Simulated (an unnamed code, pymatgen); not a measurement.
## Ga₃B: calculated diffraction lines

Space group Pm-3n (no. 223), a = 5.0364 Å.

```csv
site,atom,x,y,z
6c,Ga,1/2,1/4,0
2a,B,1/2,1/2,1/2
```

A made-up structure: cell and coordinates come from a PBE relaxation of a made-up starting structure.

Q: Which lines appear with Cu Kα (mean) X-rays, λ = 1.54184 Å between 10° and 125°, and how strong are they (all lines; isotropic B of 1.44 Å² (Ga) and 2.04 Å² (B))?

| 2θ (°) | d (Å) | I | hkl |
| --- | --- | --- | --- |
| 25.004 | 3.5612 | 36.3 | 110 |
| 35.654 | 2.5182 | 10.9 | 200 |
| 40.031 | 2.2523 | 100.0 | 210 |
| 44.042 | 2.0561 | 22.1 | 211 |
| 51.310 | 1.7806 | 4.5 | 220 |
| 57.901 | 1.5926 | 5.9 | 310 |
| 64.045 | 1.4539 | 13.9 | 222 |
| 66.996 | 1.3968 | 16.5 | 320 |
| 69.883 | 1.3460 | 8.3 | 321 |
| 75.510 | 1.2591 | 6.3 | 400 |
| 80.996 | 1.1871 | 2.6 | 411, 330 |
| 86.401 | 1.1262 | 2.0 | 420 |
| 89.088 | 1.0990 | 12.1 | 421 |
| 91.774 | 1.0738 | 1.6 | 332 |
| 97.162 | 1.0280 | 1.0 | 422 |
| 102.615 | 0.9877 | 2.6 | 431, 510 |
| 111.038 | 0.9352 | 11.2 | 432, 520 |
| 113.944 | 0.9195 | 2.1 | 521 |
| 119.971 | 0.8903 | 4.2 | 440 |

The strongest lines are 210 at 40.03°, 110 at 25.00° and 211 at 44.04°. These are simulated lines (pymatgen; kinematic powder X-ray diffraction, neutral independent atoms without anomalous dispersion, Lorentz-polarisation factor of an unpolarised beam without monochromator).

Intensity goes as |F|² × multiplicity × Lorentz-polarisation factor, with F = Σ f exp(−B s²) × Σ exp 2πi(hx + ky + lz) over the elements, s = sin θ/λ (f in electrons):

| hkl | s (Å⁻¹) | Ga: f·T × phase sum | B: f·T × phase sum | abs F | m | LP | I |
| --- | --- | --- | --- | --- | --- | --- | --- |
| 210 | 0.222 | 22.49 × (-4.00) | 2.25 × (0.00) | 90.0 | 24 | 14.4 | 100.0 |
| 310 | 0.314 | 18.20 × (-2.00) | 1.56 × (2.00) | 33.3 | 24 | 6.3 | 5.9 |
| 422 | 0.486 | 11.28 × (-2.00) | 0.97 × (2.00) | 20.6 | 24 | 2.7 | 1.0 |

For 210, |F| is 65 % of what all atoms in phase would give; for 422 it is 30 %.

Q: Which lines appear with neutrons of λ = 1.594 Å (absorption by B left out) between 5° and 105°, and how strong are they (lines of intensity 0.1 or more; no thermal factor)?

```csv
2θ (°),d (Å),I,hkl
25.864,3.5612,2.2,110
36.903,2.5182,23.0,200
41.447,2.2523,100.0,210
45.614,2.0561,63.1,211
53.179,1.7806,0.6,220
60.057,1.5926,1.0,310
66.486,1.4539,20.1,222
69.581,1.3968,43.8,320
72.614,1.3460,61.8,321
78.543,1.2591,32.8,400
84.350,1.1871,1.0,"411, 330"
90.098,1.1262,24.7,420
92.969,1.0990,64.7,421
95.848,1.0738,23.7,332
101.657,1.0280,0.6,422
```

The strongest lines are 210 at 41.45°, 421 at 92.97° and 211 at 45.61°. These are simulated lines (pymatgen; kinematic powder neutron diffraction, constant wavelength, bound coherent scattering lengths of natural elements, Lorentz factor 1/(sin² θ cos θ), nuclear scattering alone).

Intensity goes as |F|² × multiplicity × Lorentz factor, with F = Σ b exp(−B s²) × Σ exp 2πi(hx + ky + lz) over the elements, s = sin θ/λ (b in fm):

| hkl | s (Å⁻¹) | Ga: b·T × phase sum | B: b·T × phase sum | abs F | m | L | I |
| --- | --- | --- | --- | --- | --- | --- | --- |
| 210 | 0.222 | 7.29 × (-4.00) | 5.30 × (0.00) | 29.2 | 24 | 8.5 | 100.0 |
| 422 | 0.486 | 7.29 × (-2.00) | 5.30 × (2.00) | 4.0 | 24 | 2.6 | 0.6 |
| 220 | 0.281 | 7.29 × (-2.00) | 5.30 × (2.00) | 4.0 | 12 | 5.6 | 0.6 |

For 210, |F| is 54 % of what all atoms in phase would give; for 422 it is 7 %.

Scattering powers: Ga Z = 31, b = 7.288 fm and B Z = 5, b = 5.3 fm.

Natural B absorbs thermal neutrons strongly, which the calculation leaves out; a real measurement needs a thin or isotope-enriched sample.

Wall times of the underlying runs (Ga3B), all on 4 threads of Arm Neoverse V1, shared host:

| program | run | level | atoms | k-mesh | cutoff | wall time |
| --- | --- | --- | --- | --- | --- | --- |
| pymatgen | X-ray powder pattern | – | – | – | – | 1.6 s |
| pymatgen | neutron powder pattern | – | – | – | – | 1.6 s |
| unnamed code | cell relaxation | PBE | 8 | 6×6×6 | 420 eV | 9.4 s |

[Logs are printed without paths, hosts, clocks, repeated set-up lines and the standing remarks that a program may print on its own settings, such as how far it seeks lower states.]

[A formula made up here can match a known compound.]
